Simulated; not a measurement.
## 1T-BiSBr monolayer in a perpendicular field

What dipole does a perpendicular field induce in the 1T-BiSBr monolayer, and does the gap follow? A positive field points along +c.

Program: an electronic-structure code. Level of theory: plane-wave DFT, PBE-D3(BJ), built-in PAW (set soft_1); PAW set soft_1. Results are calculated unless marked as measured.

### Step 1. Set-up

The cell holds 3 atoms: 1 Br, 1 Bi and 1 S. Cell: a = 4.156 Å, b = 4.156 Å, c = 36.800 Å, α = 90.0°, β = 90.0°, γ = 120.0°. Vacuum lies along c.

### Step 2. Relaxation

The starting cell is a guess, so the in-plane lattice and the atoms are relaxed first, with the slab cut off from its images along the normal.

input.yaml reads:

```yaml
crystal:
  lattice:
    - [4.15625, 0.0, 0.0]
    - [-2.078125, 3.5994180845, 0.0]
    - [0.0, 0.0, 36.8000743248]
  atoms:
    - { symbol: Br, position: [0.6666666667, 0.3333333333, 0.4605968958] }
    - { symbol: Bi, position: [0.0, 0.0, 0.5052766157] }
    - { symbol: S, position: [0.3333333333, 0.6666666667, 0.5394031042] }
  periodic: [true, true, false]
kpoints:
  mp_grid: { grid: [12, 12, 1] }
hamiltonian:
  xc: pbe
  dispersion: d3bj
  pseudopotentials: { kind: paw, paw: { folder: soft_1 } }
scf:
  occupations: { method: fermi_dirac, width: 0.05 }
  convergence: { dr2_threshold: 1.0e-09 }
relax:
  f_tol: 0.004
  max_steps: 90
  cell: {}
output:
  write_potential: true
  write_density: true
  volumetric_format: npy
```

On the command line:

```sh
dft run input.yaml --threads 2 --pin off --max-ram 3072MiB --backend cpu --events-out ev --progress --plain --runs-dir out
```

Numbers of over 12 decimals in the logs are rounded to 6 here.

The log of the run:

```text
Warning: relax.cell: scf.convergence.dr2_threshold = 1e-9 eV is looser than the 1.8027555014e-10 eV advised for a relaxation that steers and ends on the stress (1e-10 eV for each atom of the cell: 3, times the square of relax.cell.stress_2d_tol = 0.05 N/m over 12.9 Å (the atoms' height at the walk's start and 5 Å past either face), 3.876e-2 GPa, over a crystal's default 0.05). What an SCF threshold leaves in a stress goes as its square root, and in the free energy as the threshold itself, and one threshold admits the most on a small cell: [figures from the program's tests cut] Set scf.convergence.dr2_threshold to 1.8027555014e-10 eV or tighter. [rest of the remark cut]
Engine: dft, aarch64-unknown-linux-gnu
Pseudopotentials: kind: paw
Pseudopotential: Br, paw, valence charge 7, recommended cutoff 420 eV (normal), soft_1/Br.paw
Pseudopotential: Bi, paw, valence charge 15, recommended cutoff 420 eV (normal), soft_1/Bi.paw
Pseudopotential: S, paw, valence charge 6, recommended cutoff 420 eV (normal), soft_1/S.paw
Functional definition: PBE
  parameter kappa = 0.804
  parameter beta = 0.066725
  exchange = pbe_x(kappa = kappa, mu = beta*pi^2/3)
  correlation = pbe_c(beta = beta)
Crystal: 3 atoms, lattice volume = 550.532 Å³
Basis set: ecut = 420 eV, 10629 PW (Γ), exchange–correlation on 60×60×500 points (8 copies of the dense FFT grid, shifted against one another)
Bands: 18, of which v1, the nominal top of the filled ones, is band 14 counted from 1 (13 counted from 0)
Symmetry: 6 space group operations
Space group: P3m1 (ITA 156), of the structure as read, at distance tolerance 8.2e-5 Å
k-points: 19 of 144 (time reversal used)
Non-local potential: Br, projectors of the file, l = 0: 2, l = 1: 2, l = 2: 2
Non-local potential: Bi, projectors of the file, l = 0: 2, l = 1: 2, l = 2: 2, l = 3: 1
Non-local potential: S, projectors of the file, l = 0: 2, l = 1: 2, l = 2: 1
PAW form: soft (Blöchl's): semilocal exchange-correlation on the pseudo side does not see the compensation charge
PAW one-centre angular grid: Br, 110 points (default); XC on 64 Gauss nodes
PAW one-centre angular grid: Bi, 590 points (default); XC on 64 Gauss nodes
PAW one-centre angular grid: S, 110 points (default); XC on 64 Gauss nodes
Initial density: superposition of atomic densities (neutral atoms: chi_scale 0, normalization atom)
Initial wavefunctions: pseudopotential atomic-orbital guess
Functional: x = pbe(κ = 0.804, μ = 0.219515), c = pbe(β = 0.066725)
SCF iter   1: F=—  HF=-16087.302650 eV  |F-HF|=—  |Δ(HF+E_count)|=         —  Δρ=1.47e-2  dr2=3.19e0  ethr=3.10e-3  ⟨swp⟩=16.9  Hψ=3500  notcnv=0
preconditioner: auto → Resta (q_TF=auto, 1.661 Å⁻¹)  ε∞=1.4  [insulator: Δε(μ)=2.122 eV  Ē_g=10.172 eV  σ=0.050 eV  W_gap=1.00  n_scr=18 (ndim 8)  ℏωp=6.7 eV  f_vac=0.811  D(μ)=0.00/eV (n_scr^D=0)  ε∞_Penn≈1.4  vacuum switching on, ρ_ref=7.5e-3 e/Å³]
SCF iter   2: F=—  HF=-16087.019926 eV  |F-HF|=—  |Δ(HF+E_count)|=   2.83e-1  Δρ=1.13e-2  dr2=4.29e0  ethr=3.10e-3  ⟨swp⟩=6.1  Hψ=1205  notcnv=0
SCF iter   3: F=—  HF=-16086.646229 eV  |F-HF|=—  |Δ(HF+E_count)|=   3.74e-1  Δρ=5.53e-3  dr2=9.74e-1  ethr=3.10e-3  ⟨swp⟩=5.4  Hψ=1052  notcnv=0
SCF iter   4: F=—  HF=-16086.542199 eV  |F-HF|=—  |Δ(HF+E_count)|=   1.04e-1  Δρ=2.77e-3  dr2=9.64e-2  ethr=3.10e-3  ⟨swp⟩=2.8  Hψ=581  notcnv=0
SCF iter   5: F=—  HF=-16086.532321 eV  |F-HF|=—  |Δ(HF+E_count)|=   9.88e-3  Δρ=5.35e-4  dr2=2.01e-3  ethr=3.44e-4  ⟨swp⟩=4.2  Hψ=705  notcnv=0
SCF iter   6: F=—  HF=-16086.533484 eV  |F-HF|=—  |Δ(HF+E_count)|=   1.16e-3  Δρ=2.76e-4  dr2=1.20e-3  ethr=7.17e-6  ⟨swp⟩=3.2  Hψ=766  notcnv=0
SCF iter   7: F=—  HF=-16086.533428 eV  |F-HF|=—  |Δ(HF+E_count)|=   5.63e-5  Δρ=1.59e-4  dr2=2.64e-4  ethr=4.27e-6  ⟨swp⟩=2.3  Hψ=627  notcnv=0
SCF iter   8: F=—  HF=-16086.533374 eV  |F-HF|=—  |Δ(HF+E_count)|=   5.41e-5  Δρ=7.84e-5  dr2=1.12e-4  ethr=9.44e-7  ⟨swp⟩=3.2  Hψ=724  notcnv=0
SCF iter   9: F=—  HF=-16086.533356 eV  |F-HF|=—  |Δ(HF+E_count)|=   1.78e-5  Δρ=3.47e-5  dr2=2.10e-5  ethr=3.99e-7  ⟨swp⟩=1.3  Hψ=400  notcnv=0
SCF iter  10: F=—  HF=-16086.533361 eV  |F-HF|=—  |Δ(HF+E_count)|=   5.41e-6  Δρ=3.98e-6  dr2=2.68e-7  ethr=7.50e-8  ⟨swp⟩=2.6  Hψ=665  notcnv=0
SCF iter  11: F=—  HF=-16086.533186 eV  |F-HF|=—  |Δ(HF+E_count)|=   1.75e-4  Δρ=8.75e-7  dr2=1.00e-8  ethr=9.56e-10  ⟨swp⟩=3.1  Hψ=745  notcnv=0
SCF iter  12: F=—  HF=-16086.533186 eV  |F-HF|=—  |Δ(HF+E_count)|=   4.57e-9  Δρ=4.39e-7  dr2=7.57e-9  ethr=3.57e-11  ⟨swp⟩=3.3  Hψ=750  notcnv=0
SCF iter  13: F=-16086.533186 eV  HF=-16086.533186 eV  |F-HF|=4.55e-11  |Δ(HF+E_count)|=  9.42e-10  Δρ=1.15e-7  dr2=8.68e-11  ethr=3.57e-12  ⟨swp⟩=10.9  Hψ=2983  notcnv=0
SCF 1 converged in 13 iterations: F = -16086.533186 eV  dr2 = 8.68e-11
  greatest PAW one-centre occupation: 0.990 electrons in one spin orbital (limit 2), on the Bi atom at site 1 (counted from 0), in its partial waves of l = 2
relax step   1: F+E_penalty+E_count = -16086.53318641 eV  Δ(F+E_penalty+E_count) = +0.000e0 eV  max|allowed force component| = 1.430e0 eV/Å  Δτ_max = 0.0000 Å  P = +1.809 N/m  Ω = 550.532 Å³  fix = [c, alpha, beta]  reactions: c +0.000 N/m  (13 SCF iters, accepted)
Crystal: 3 atoms, lattice volume = 552.183 Å³
Basis set: ecut = 420 eV, 10665 PW (Γ), exchange–correlation on 60×60×500 points (8 copies of the dense FFT grid, shifted against one another)
Initial density: handed on by an earlier stage of this run
Initial wavefunctions: those handed on with the density
iter 1 solved again at ethr=8.63e-4 eV; its pass at ethr=3.10e-3 eV (dr2=2.42e-1 eV) is discarded
SCF iter   1: F=—  HF=-16086.790707 eV  |F-HF|=—  |Δ(HF+E_count)|=         —  Δρ=2.49e-3  dr2=2.61e-1  ethr=8.63e-4  ⟨swp⟩=1.8  Hψ=2746  notcnv=0
eigensolver tolerance schedule calibrated: the retry pair's looser diagonalisation under-reported the residual by θ = 0.07 (0.13/decade); ethr = c·dr2/N_el runs at the constant in force after the calibration composes with the one it found (an armed cap, an earlier calibration), c = 5.6e-2
preconditioner: auto → Resta (q_TF=auto, 1.660 Å⁻¹)  ε∞=1.5  [insulator: Δε(μ)=1.564 eV  Ē_g=9.435 eV  σ=0.050 eV  W_gap=1.00  n_scr=18 (ndim 8)  ℏωp=6.7 eV  f_vac=0.805  D(μ)=0.00/eV (n_scr^D=0)  ε∞_Penn≈1.5  vacuum switching on, ρ_ref=6.5e-3 e/Å³]
SCF iter   2: F=—  HF=-16086.859255 eV  |F-HF|=—  |Δ(HF+E_count)|=   6.85e-2  Δρ=4.74e-3  dr2=1.02e0  ethr=5.22e-4  ⟨swp⟩=6.7  Hψ=1240  notcnv=0  recentre
SCF iter   3: F=—  HF=-16086.756665 eV  |F-HF|=—  |Δ(HF+E_count)|=   1.03e-1  Δρ=1.20e-3  dr2=3.31e-2  ethr=5.22e-4  ⟨swp⟩=6.9  Hψ=1202  notcnv=0
[...]
SCF iter   1: F=—  HF=-16086.775395 eV  |F-HF|=—  |Δ(HF+E_count)|=         —  Δρ=6.76e-4  dr2=4.93e-3  ethr=1.75e-5  ⟨swp⟩=3.3  Hψ=3177  notcnv=0
preconditioner: auto → Resta (q_TF=auto, 1.667 Å⁻¹)  ε∞=1.5  [insulator: Δε(μ)=1.779 eV  Ē_g=9.388 eV  σ=0.050 eV  W_gap=1.00  n_scr=18 (ndim 8)  ℏωp=6.8 eV  f_vac=0.803  D(μ)=0.00/eV (n_scr^D=0)  ε∞_Penn≈1.5  vacuum switching on, ρ_ref=6.4e-3 e/Å³]
SCF iter   2: F=—  HF=-16086.774352 eV  |F-HF|=—  |Δ(HF+E_count)|=   1.04e-3  Δρ=3.47e-4  dr2=1.80e-3  ethr=1.75e-5  ⟨swp⟩=2.0  Hψ=430  notcnv=0
SCF iter   3: F=—  HF=-16086.774612 eV  |F-HF|=—  |Δ(HF+E_count)|=   2.60e-4  Δρ=3.27e-4  dr2=4.65e-3  ethr=6.43e-6  ⟨swp⟩=3.1  Hψ=594  notcnv=0  recentre
SCF iter   4: F=—  HF=-16086.774164 eV  |F-HF|=—  |Δ(HF+E_count)|=   4.48e-4  Δρ=1.37e-4  dr2=3.39e-4  ethr=6.43e-6  ⟨swp⟩=2.4  Hψ=453  notcnv=0
SCF iter   5: F=—  HF=-16086.774134 eV  |F-HF|=—  |Δ(HF+E_count)|=   3.00e-5  Δρ=4.17e-5  dr2=6.52e-6  ethr=1.21e-6  ⟨swp⟩=2.3  Hψ=474  notcnv=0
SCF iter   6: F=—  HF=-16086.774158 eV  |F-HF|=—  |Δ(HF+E_count)|=   2.41e-5  Δρ=1.73e-5  dr2=1.25e-6  ethr=2.33e-8  ⟨swp⟩=3.1  Hψ=755  notcnv=0
SCF iter   7: F=—  HF=-16086.773991 eV  |F-HF|=—  |Δ(HF+E_count)|=   1.67e-4  Δρ=3.34e-6  dr2=1.74e-7  ethr=4.47e-9  ⟨swp⟩=3.2  Hψ=705  notcnv=0
SCF iter   8: F=—  HF=-16086.773991 eV  |F-HF|=—  |Δ(HF+E_count)|=   2.23e-8  Δρ=1.00e-6  dr2=1.11e-8  ethr=6.20e-10  ⟨swp⟩=2.5  Hψ=530  notcnv=0
SCF iter   9: F=-16086.773991 eV  HF=-16086.773991 eV  |F-HF|=8.37e-11  |Δ(HF+E_count)|=   1.11e-9  Δρ=2.56e-7  dr2=4.74e-10  ethr=3.57e-12  ⟨swp⟩=11.2  Hψ=3317  notcnv=0
SCF 3 converged in 9 iterations: F = -16086.773991 eV  dr2 = 4.74e-10
relax step   3: F+E_penalty+E_count = -16086.77399056 eV  Δ(F+E_penalty+E_count) = -2.228e-2 eV  max|allowed force component| = 6.118e-2 eV/Å  Δτ_max = 0.0512 Å  P = -0.751 N/m  Ω = 538.766 Å³  energy of the carried Pulay correction = +1.217e-4 eV  fix = [c, alpha, beta]  reactions: c -0.000 N/m  (9 SCF iters, accepted)
[...]
relax step   4: F+E_penalty+E_count = -16086.78366593 eV  Δ(F+E_penalty+E_count) = -9.675e-3 eV  max|allowed force component| = 4.296e-2 eV/Å  Δτ_max = 0.0349 Å  P = -0.122 N/m  Ω = 522.920 Å³  energy of the carried Pulay correction = +2.899e-4 eV  fix = [c, alpha, beta]  reactions: c -0.000 N/m  (10 SCF iters, accepted)
[...]
relax step   5: F+E_penalty+E_count = -16086.78395978 eV  Δ(F+E_penalty+E_count) = -2.939e-4 eV  max|allowed force component| = 7.891e-3 eV/Å  Δτ_max = 0.0050 Å  P = -0.013 N/m  Ω = 522.400 Å³  energy of the carried Pulay correction = +2.955e-4 eV  fix = [c, alpha, beta]  reactions: c -0.000 N/m  (8 SCF iters, accepted)
[...]
relax step   6: F+E_penalty+E_count = -16086.78396679 eV  Δ(F+E_penalty+E_count) = -7.013e-6 eV  max|allowed force component| = 5.559e-5 eV/Å  Δτ_max = 0.0011 Å  P = +0.000 N/m  Ω = 522.370 Å³  energy of the carried Pulay correction = +2.958e-4 eV  fix = [c, alpha, beta]  reactions: c +0.000 N/m  (6 SCF iters, accepted)
Initial wavefunctions: pseudopotential atomic-orbital guess (no wavefunctions were taken with the density)
iter 1 solved again at ethr=3.24e-6 eV; its pass at ethr=3.10e-3 eV (dr2=9.08e-4 eV) is discarded
SCF iter   1: F=—  HF=-16086.783727 eV  |F-HF|=—  |Δ(HF+E_count)|=         —  Δρ=1.37e-5  dr2=2.10e-7  ethr=3.24e-6  ⟨swp⟩=4.3  Hψ=4875  notcnv=0
eigensolver tolerance schedule: the retry pair's looser diagonalisation over-reported the residual by 4324.14 of it (diagonalisation noise at an unbounded share of the residual, at the tolerance the schedule requests for it); recorded, not acted on — ethr = c·dr2/N_el stays at c = 1.0e-1
preconditioner: auto → Resta (q_TF=auto, 1.675 Å⁻¹)  ε∞=1.5  [insulator: Δε(μ)=1.869 eV  Ē_g=9.443 eV  σ=0.050 eV  W_gap=1.00  n_scr=18 (ndim 8)  ℏωp=6.9 eV  f_vac=0.801  D(μ)=0.00/eV (n_scr^D=0)  ε∞_Penn≈1.5  vacuum switching on, ρ_ref=6.5e-3 e/Å³]
SCF iter   2: F=—  HF=-16086.783702 eV  |F-HF|=—  |Δ(HF+E_count)|=   2.47e-5  Δρ=7.54e-6  dr2=1.15e-7  ethr=7.50e-10  ⟨swp⟩=5.4  Hψ=1244  notcnv=0
SCF iter   3: F=—  HF=-16086.783702 eV  |F-HF|=—  |Δ(HF+E_count)|=   7.50e-8  Δρ=3.49e-6  dr2=2.60e-8  ethr=4.09e-10  ⟨swp⟩=3.3  Hψ=722  notcnv=0
SCF iter   4: F=—  HF=-16086.783702 eV  |F-HF|=—  |Δ(HF+E_count)|=   4.17e-8  Δρ=1.89e-6  dr2=1.05e-7  ethr=9.30e-11  ⟨swp⟩=3.5  Hψ=732  notcnv=0  recentre
SCF iter   5: F=—  HF=-16086.783702 eV  |F-HF|=—  |Δ(HF+E_count)|=   9.47e-9  Δρ=6.28e-7  dr2=5.96e-9  ethr=9.30e-11  ⟨swp⟩=2.7  Hψ=569  notcnv=0
SCF iter   6: F=-16086.783702 eV  HF=-16086.783702 eV  |F-HF|=4.73e-11  |Δ(HF+E_count)|=  2.33e-10  Δρ=3.37e-7  dr2=4.98e-10  ethr=3.57e-12  ⟨swp⟩=15.8  Hψ=3513  notcnv=0
SCF 7 converged in 6 iterations: F = -16086.783702 eV  dr2 = 4.98e-10
relax step   7: F+E_penalty+E_count = -16086.78370191 eV  Δ(F+E_penalty+E_count) = +2.649e-4 eV  max|allowed force component| = 6.325e-5 eV/Å  Δτ_max = 0.0000 Å  P = -0.001 N/m  Ω = 522.370 Å³  fix = [c, alpha, beta]  reactions: c -0.000 N/m  stress off target by 9.26e-4 N/m on what of the cell is left free  SCF on the basis re-selected at this cell (its energy is not comparable with the rows above)  (6 SCF iters)
basis re-selected at this cell: Δ(F+E_penalty+E_count) = +2.649e-4 eV, ΔP = -0.001 N/m vs the last step (what re-selecting the basis moved, of the pressure what is left beyond the Pulay correction that the steps carried, after the strain that the cell walked since its last selection, with what the two solves' SCF thresholds leave and, on support functions, any second-order correction that the steps lacked; it is no m [...]
SCF converged after 6 iterations
Free energy (F): -16086.783702 eV
Harris-Foulkes:  -16086.783702 eV  (|F-HF|=4.73e-11)
Internal energy: -16086.783702 eV  (E = F + TS)
E sigma→0 (E₀):  -16086.783702 eV
Fermi energy:    -5.595658 eV
--- Per-component energies (eV) ---
  E_band       = -499.649301
  E_kinetic    = 486.730254
  E_local      = -40298.762065  (includes V_loc(G=0)·N_el)
  E_nonlocal   = 494.964137
  E_hartree    = 19722.285188
  E_xc         = -437.590360
  E_vxc        = -322.415867  (∫ρ·V_xc dr)
  E_paw        = -13582.454551  (= ΣΔE_a)
  E_vpaw       = -304.738058  (= ΣTr[D̂ρ^β])
  E_aug_tail   = 0.000197  (compensation charges beyond the density's cutoff)
  E_ewald      = 17528.710179
  E_disp       = -0.666682  (pairwise vdW)
  E_smearing   = -0.000000  (= −TS)
  E_closure    = 0.000000  (closes the sum)
  Σ components = -16086.783702   (vs F -16086.783702, Δ=0.00e0)
--- Forces (eV/Å), atoms counted from 1 ---
  atom   1  Br    -0.00000000    -0.00000000    -0.00006211
  atom   2  Bi     0.00000000    -0.00000000     0.00000630
  atom   3  S      0.00000000     0.00000000     0.00005924
  max |Σ_I F_I| component: 3.42e-6 eV/Å
--- 2D stress c σ (N/m, compression-positive) ---
       -0.000926       0.000000      -0.000000
        0.000000      -0.000926      -0.000000
       -0.000000      -0.000000      -0.000000
  P = ½ c Tr σ = -0.0009 N/m
--- Band table (eV; the first three rows and the last of 19) ---
  k-point 0: bands = [... 10 lower, -7.8998, -7.4891, -7.4891, -6.9806, -4.7398, -3.4224, -3.4224, -0.5420]
  k-point 1: bands = [... 10 lower, -8.0316, -7.7025, -7.4723, -6.7625, -4.4775, -3.4863, -3.3160, -0.3995]
  k-point 2: bands = [... 10 lower, -8.3152, -7.8732, -7.4818, -6.6141, -4.1436, -3.2896, -3.0600, -0.2106]
  k-point 18: bands = [... 10 lower, -9.6972, -8.0267, -7.8201, -6.9228, -2.9461, -2.6238, -2.1065, 1.3477]
--- Relaxed structure (6 steps of the walk, 6 accepted, 1 SCFs on fresh bases) ---
  F+E_penalty+E_count = -16086.78370191 eV   max|allowed force component| = 6.325e-5 eV/Å   (the final SCF, on the basis selected at the relaxed cell)
  cell:  # Å, volume = 522.3705 Å³
    - [4.048551, -7.971307463500782e-18, 0]
    - [-2.024276, 3.506148, 0]
    - [0, 0, 36.8000743248]
  atoms:
    - { symbol: Br, position: [0.666667, 0.333333, 0.453247] }
    - { symbol: Bi, position: [0, 0, 0.506739] }
    - { symbol: S, position: [0.333333, 0.666667, 0.545291] }
```

Elapsed: 78 s, on 2 threads of Arm Neoverse V1, shared host; peak memory 0.7 GiB; 2.6 min of CPU time.

Step by step:

| step | energy less that of the first step (eV) | largest force component (eV/Å) | volume (Å³) |
| --- | --- | --- | --- |
| 1 | 0.0000 | 1.4305 | 550.53 |
| 2 | -0.2185 | 0.0957 | 552.18 |
| 3 | -0.2408 | 0.0612 | 538.77 |
| 4 | -0.2505 | 0.0430 | 522.92 |
| 5 | -0.2508 | 0.0079 | 522.40 |
| 6 | -0.2508 | 0.0001 | 522.37 |
| 7* | -0.2505 | 0.0001 | 522.37 |

Relaxation steps marked * repeat the geometry before them on a plane-wave basis chosen anew for their cell, so energy and pressure can jump there.

The run keeps the 6 symmetry operations that it works with, so distortions that break them were not tested.

```
cell as run  before  after  change
      a (Å)   4.156  4.049  -2.6 %
      b (Å)   4.156  4.049  -2.6 %
```

The atoms that moved most (Å, along periodic axes as changes of fractional coordinates times the final cell, across vacuum about the mean position):

| atom | dx | dy | dz | length |
| --- | --- | --- | --- | --- |
| Br1 | 0.000 | 0.000 | -0.270 | 0.270 |
| S3 | 0.000 | 0.000 | 0.217 | 0.217 |
| Bi2 | 0.000 | 0.000 | 0.054 | 0.054 |

The relaxed structure:

```
Br Bi S
1.0
     4.04855    0.00000    0.00000
    -2.02428    3.50615    0.00000
     0.00000    0.00000   36.80007
Br Bi S
1 1 1
Direct
  0.66667 0.33333 0.45325
  0.00000 0.00000 0.50674
  0.33333 0.66667 0.54529
```

Numbers from this step:

| Quantity | Value |
| --- | --- |
| gap on the k-mesh | 1.869 eV |

The lattice constant a goes from 4.156 to 4.049 Å.

(Continued in part 2 of 2.)

[Logs are printed without paths, hosts, clocks, repeated set-up lines and the standing remarks that a program may print on its own settings, such as how far it seeks lower states.]

[Hosts, paths, dates, database ids (printed as entryN), source tags and the programs' standing remarks are cut or masked in the printed files.]

[Maps of the electrostatic potential energy from the program leave out the sawtooth potential of an applied field or a dipole correction, so their vacuum need not be flat; planar profiles and work functions include it.]
